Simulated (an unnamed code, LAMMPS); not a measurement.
# How settings change the result for glassy 62SiO2-21B2O3-8Na2O-8MgO (mol %) (80 atoms), part 2 of 2

Aim: see how far forces, energy, pressure and gap of glassy 62SiO2-21B2O3-8Na2O-8MgO (mol %) (80 atoms) move when the settings change, and what each change costs. A setting counts as converged where the r.m.s. difference of forces stays under 1 % of the r.m.s. force.

unnamed code; Kohn-Sham DFT, PBE, PAW (set soft_2), plane waves.

The cell: 15 Si, 10 B, 4 Na, 2 Mg and 49 O. The quench rate of 50 K/ps is many orders above laboratory rates. The network of bonds at the start is that of the classical potential that made the cell. Sampling is at Γ alone, for a cell whose shortest periodic width is 10 Å.

So far. Step 6 (Own harder PAW set (930 eV)): Forces differ from the reference by 4.7 meV/Å r.m.s., 0.58 % of their size; the pressure by -0.036 GPa. It took 42 s and 13 cycles; the reference's time can't be set against it, since the two runs asked for unlike analyses. Step 7 (Cutoff 350 eV): Forces differ from the reference by 7.9 meV/Å r.m.s., 0.98 % of their size, within a tolerance of 1 %; the energy by +54 meV/atom, the pressure by -0.079 GPa and the gap by -0.010 eV.

**9. The reference in detail**

With the settings judged, the reference run is read for its physics.

Length of the force by element:

```
element  coordination  atoms  mean length of the force (eV/Å)  spread  least   most
      B           all     10                             1.99   0.908  0.918   3.53
     Mg           all      2                            0.886   0.496  0.390   1.38
     Na           all      4                            0.495   0.203  0.232  0.760
      O           all     49                            0.892   0.388  0.264   2.09
     Si           all     15                             1.79   0.752  0.828   3.42
```

Löwdin charges by element (they lack the spilled electrons, 0.058 e an atom on average):

```
element  coordination  atoms  mean charge (e)  spread   least    most
      B           all     10            0.598  0.0555   0.492   0.682
     Mg           all      2             1.65  6.0e-4    1.65    1.65
     Na           all      4            0.813  0.0069   0.804   0.823
      O           all     49           -0.698   0.121  -0.996  -0.437
     Si           all     15             1.76  0.0316    1.67    1.80
```

Density of states as counts of states in windows of 1 eV (from the Fermi level), total and the larger projections:

```
from (eV)  to (eV)  total   O p  Si p  B p  O s
      -18      -17   11.8   0.2   0.5  1.7  9.0
      -17      -16    1.9   0.0   0.2  0.0  1.5
      -16      -15    0.3   0.0   0.0  0.0  0.2
      -15      -12    0.0   0.0   0.0  0.0  0.0
      -12      -11    4.6   3.1   0.1  0.1  0.1
      -11      -10    8.9   6.0   0.3  0.3  0.3
      -10       -9   12.0   8.2   0.6  0.6  0.4
       -9       -8   21.8  15.6   2.1  1.5  0.6
       -8       -7   26.5  19.8   3.8  1.8  0.3
       -7       -6   19.6  14.6   1.8  2.3  0.3
       -6       -5   22.9  18.2   1.0  1.9  1.0
       -5       -4   40.0  34.6   1.8  1.3  1.3
       -4       -3   49.5  45.2   1.3  0.9  1.0
       -3       -2   45.3  42.8   0.7  0.4  0.5
       -2       -1   29.0  27.8   0.3  0.2  0.2
       -1        0   13.0  12.4   0.2  0.1  0.1
        0        1    0.9   0.8   0.0  0.0  0.0
        1        3    0.0   0.0   0.0  0.0  0.0
        3        4    2.0   0.1   0.0  0.0  0.5
        4        5    9.5   1.3   1.1  3.3  0.9
```

The curve was stored every 0.10 eV, coarse against its broadening of 0.08 eV, so these counts are rough.

With fixed occupations the program's Fermi level is the highest filled level; weight inside the gap is the broadening of levels at its edges.

Between -26 and -18 eV lie 108 more states.

The stored curve holds about 416 of the 440 electrons; the rest, give or take the few that broadening carries across the Fermi level, lie in deeper levels below its range.

The levels nearest the highest filled one (over half full), pooled over k-points and spins:

```
level less the highest filled one (eV)  occupation
                                -0.862           2
                                -0.730           2
                                -0.408           2
                                -0.325           2
                                -0.269           2
                                     0           2
                                  3.23           0
                                  4.18           0
                                  4.48           0
                                  4.63           0
                                  4.84           0
                                  4.97           0
```

Valence density in the ab plane at fractional z = 0.572, with atoms of Si and B and Na and O within 0.2 Å of it. It is the smooth field of the valence electrons, not physical close to the nuclei.

Ten steps, logarithmic in the rise over the least value, from '0' (0 e/Å³) to '9' (15 e/Å³), each cell a mean:
```
3100110000111100013310013565
1111211000011000000000001333
1112221000000000000111100111
1111122110001100001343210000
2321123332111211012455311012
5542245664322222112454311124
7753246875322332111232100146
7642135764322222100111000136
5431012332111211112100000124
3221100110011110268630001122
1233210000011100489841123332
2345532001111000268631256543
2357753212211000012111367642
1256653222211000011112356531
0123433332110000123333343210
0001122332100000134443233210
0000012221000000123333344320
0000001110000010012212356531
0011100000000010000001356642
1122110000000000000000235432
1222200000000000000000012222
2111100000011000014420002333
3100000000122100147851013565
4100000000122100047751014676
```
Columns run along a (9.9 Å), rows up along b (9.9 Å). Atoms in or near the plane, at fractional coordinates: Si at (0.13, 0.81), B at (0.80, 0.35), Na at (0.65, 0.55), O at (0.27, 0.72).

Electrostatic potential energy in the ab plane at fractional z = 0.572, with atoms of Si and B and Na and O within 0.2 Å of it. With pseudopotentials it is smooth inside the atoms' cores, unlike the true potential.

Values in eV, 13 rows by 16 columns, each cell a mean:
```
  7   6   6   8  10  11  11  11  10   6   1   2   6   8  -2  -7
  3 -17 -26  -6   7   9   9   9   9   9   9   7   6   4   5   7
 -4 -33 -42 -20  -4   3  -7  -8   4   9   8  -9  -2   1   2   4
-36 -13 -10 -17 -37 -15 -33 -36  -4   7   9   5   6   5   5 -14
-22  -1   6   5  -4   2  -9 -11   2   4   0   4   8   8   6  -8
-40 -14   6  10  10   9   7   6   5  -8 -39 -16   6   7   2 -24
-22 -19 -24   2   5   7   8   9   7   0 -15  -4   5 -17 -24 -11
  7  -3 -15 -13 -22   0   7   8   8   7   6   2 -12 -18  -6   7
 11  10   7  -7 -15   1   6   6   6   7   2  -4 -35 -32   3  10
 11  11  10   7   6   7   6   3   2   5   7   6  -1 -12 -13   9
  8  10  10  10   9   9   8   5   3   5   6   7   9   1  -6   5
  5   9  11  11  10  11  10   9   7   4  -4  -2   6   8   4  -1
  5  10  11  11  11  11  11  10   9   2 -28 -24   3   8 -17 -28
```
Columns run along a (9.9 Å; values clipped at the 3rd and 97th percentile), rows up along b (9.9 Å). Atoms in or near the plane, at fractional coordinates: Si at (0.13, 0.81), B at (0.80, 0.35), Na at (0.65, 0.55), O at (0.27, 0.72).

Mean Löwdin charges: B +0.60, Mg +1.65, Na +0.81, O -0.70, Si +1.76 e (they miss 1.1 % of the electrons, so they add up to more than the cell's charge). The largest share in the top eV of filled states is O p (97 % of the projected weight), and in the lowest eV of empty states B p (30 % of the projected weight).

**10. Distances and neighbours**

These statistics describe the geometry on which the runs were made.

Density 2.50 g/cm³, 12.08 Å³ an atom.

g(r), total and by pair (bins of 0.2 Å):

```
r (Å)  total   O-O   O-Si   O-B  O-Na  O-Mg  Si-Si
 1.30   1.01  0.00   0.00  6.65  0.00  0.00   0.00
 1.50   0.96  0.00   0.00  6.25  0.00  0.00   0.00
 1.70   2.69  0.00  11.70  0.00  0.00  0.00   0.00
 1.90   0.16  0.00   0.00  0.00  0.00  5.10   0.00
 2.10   0.11  0.00   0.00  0.00  0.00  3.66   0.00
 2.30   0.50  0.80   0.00  0.29  1.77  0.76   0.00
 2.50   1.15  2.42   0.00  0.12  2.80  0.00   0.00
 2.70   1.55  3.23   0.07  0.21  2.21  1.08   0.00
 2.90   0.93  0.99   0.18  0.37  0.71  0.00   1.22
 3.10   0.97  0.76   0.70  0.74  1.03  0.40   4.27
 3.30   0.70  0.50   0.87  0.58  0.53  0.35   1.29
 3.50   1.03  0.71   1.40  1.41  0.97  0.98   0.27
 3.70   1.08  0.44   1.41  2.65  0.42  1.47   0.00
 3.90   1.18  0.80   1.58  1.70  1.44  1.54   0.68
 4.10   1.09  0.89   1.47  1.31  1.27  0.93   0.80
 4.30   0.91  0.88   1.17  0.69  0.74  1.27   0.75
 4.50   0.87  0.96   0.63  0.78  1.16  1.35   1.51
 4.70   1.10  1.57   0.64  0.46  1.32  1.08   1.41
```

Bonds by pair of elements; cutoffs follow the first minimum of g(r), held within bounds set by covalent radii, and pairs that aren't listed don't count as bonded:

```
pair A-B  cutoff (Å)  bonds  mean length (Å)  spread (Å)  shortest (Å)  B about A  A about B
    O-Si        2.08     60             1.64        0.02          1.60       1.22          4
     O-B        1.83     33             1.42       0.044          1.38      0.673        3.3
    O-Na        2.93     25             2.57       0.161          2.34       0.51       6.25
    O-Mg        2.48     10             2.05         0.1          1.95      0.204          5
```

The cutoff for O-Na falls short of the minimum of g(r), so counts run low and odd coordinations can be artefacts.

How many atoms have how many bonded neighbours:

```
element  mean   2   3   4  5  6  8
      B   3.3   0   7   3  0  0  0
     Mg     5   0   0   0  2  0  0
     Na  6.25   0   0   0  1  2  1
      O  2.61  25  18   6  0  0  0
     Si     4   0   0  15  0  0  0
```

Oxygen atoms by the number of network formers (Si, P, Ge, B, Al, As, Ga) bound to them:

```
network formers bound to O  O atoms  per cent
                         0        0         0
                         1        6      12.2
                         2       42      85.7
                         3        1         2
```

Network units: each former by its oxygen neighbours and how many of them bridge to another former:

```
former  O neighbours  bridging O  atoms
    Si             4           3      2
    Si             4           4     13
     B             3           1      1
     B             3           2      2
     B             3           3      4
     B             4           4      3
```

Rings of the network by King's shortest-path rule, up to 12 atoms, one path for each pair of neighbours; H, halogens, alkali and alkaline-earth atoms are left out, and the last column divides by all other atoms, bonded or not:

```
ring size (atoms)  rings  per network atom
                8      3             0.041
               10      7             0.095
               12      8             0.108
```

86 % of the oxygens bridge two formers (Si and B) and 12 % are non-bridging; 2 % join three. The commonest Si unit has 4 oxygens, 4 of them shared with other formers (13 of 15 atoms). Rings of 12 atoms are the most common (44 % of those counted); sizes run from 8 to 12, where the search stops.

A closer look about B21, which bears the longest force: 12 atoms, nearest first, numbered in the order of the input, with positions taken from that point.

```
atom      x      y      z  distance (Å)  bonds  Löwdin charge (e)     Fx     Fy  Fz (eV/Å)
 B21   0.00   0.00   0.00          0.00      4               0.59  -1.96   0.96       2.77
 O80  -0.16  -1.15   0.84          1.44      3              -0.64   0.47   0.27      -0.10
 O75  -1.21   0.78  -0.11          1.44      2              -0.63  -0.32   0.34       0.12
 O47   1.13   0.75   0.57          1.47      3              -0.47   1.39  -0.08       0.46
 O32   0.39  -0.42  -1.44          1.55      3              -0.61   0.84  -0.18       0.17
 B17   1.69   1.04   1.82          2.69      3               0.63  -1.12   0.20      -0.18
Si12   1.29   0.67  -2.41          2.81      4               1.78  -0.34   0.88      -0.76
Si13  -0.31  -1.79  -2.22          2.86      4               1.75  -2.82  -1.84      -0.59
Na27   2.47  -1.44   0.53          2.91      6               0.81  -0.76   0.08       0.01
 Si9  -0.83  -1.77   2.18          2.93      4               1.77  -0.37  -0.92      -1.26
Si15  -2.38   1.66  -0.80          3.01      4               1.76   1.15  -2.58      -0.80
 O44  -1.53  -2.30  -1.31          3.06      2              -0.62   1.98   0.66      -0.17
```

The column of bonds counts only the pairs O-Si within 2.08 Å, O-B within 1.83 Å, O-Na within 2.93 Å, O-Mg within 2.48 Å; other neighbours, such as metal atoms beside each other in a compound, aren't counted, and periodic images can show an atom twice.

**11. What came out**

- free energy per atom: -609.5890 eV/atom
- pressure: -0.9574 GPa
- r.m.s. force component: 0.8017 eV/Å
- gap (highest filled to lowest empty level): 3.23 eV
- wall time of the 5 DFT runs: 14 min

What this shows: No finished run tests a higher cutoff or a denser k-mesh on its own, so convergence there is open. Of the numerical variants, support functions high (0.12 %) and cutoff 350 eV (0.98 %) stay within 1 % of the reference. The change to own harder PAW set (930 eV) moves the forces by 4.7 meV/Å r.m.s. (0.58 %). Left aside here: spin polarised (0.014 meV/Å). At 80 atoms the run with support functions high takes roughly 60 times the time of plane waves (whose run also made extra analyses, so the like-for-like ratio is larger), in 19 SCF cycles against 9. In energy the support functions at preset levels lie below plane waves at 420 eV. Their grid holds more waves than that cutoff, so part of the difference is likely the reference's own basis error.

Between filled and empty levels lie 3.23 eV (at Γ alone); a semilocal functional tends to put such gaps too low. In a disordered cell it changes from sample to sample, and tail or defect levels can set it. 86 % of the oxygens bridge two formers (Si and B) and 12 % are non-bridging; 2 % join three.

Caveats: In the spin-polarised runs the search for a state of lower energy was switched off. The geometry was minimised with a classical potential after classical dynamics and isn't relaxed at this level: its force components are 0.80 eV/Å r.m.s. The stress is far from hydrostatic: its diagonal is 0.4, -0.5, -2.8 GPa, compression counted positive.

Wall times in the study that this comes from, which may hold more runs than are used here (Na4Mg2Si15B10O49, 80 atoms), on shared hosts:

| program | run | level | k-mesh | cutoff | hardware | wall time |
| --- | --- | --- | --- | --- | --- | --- |
| unnamed code | SCF and DOS | PBE | 1×1×1 | 420 eV | 4 threads of Arm Neoverse V1 | 13 s |
| unnamed code | SCF and DOS | PBE, high-accuracy support functions | 1×1×1 | 631 eV | 4 threads of Arm Neoverse V1 | 13 min |
| unnamed code | SCF and DOS | PBE, spin-polarised | 1×1×1 | 420 eV | 4 threads of Arm Neoverse V1 | 15 s |
| unnamed code | SCF and DOS | PBE | 1×1×1 | 930 eV | 4 threads of Arm Neoverse V1 | 42 s |
| unnamed code | SCF and DOS | PBE | 1×1×1 | 350 eV | 4 threads of Arm Neoverse V1 | 8.7 s |

[Logs are printed without paths, hosts, clocks, repeated set-up lines and the standing remarks that a program may print on its own settings, such as how far it seeks lower states.]

[Hosts, paths, dates, database ids (printed as entryN), source tags and the programs' standing remarks are cut or masked in the printed files.]
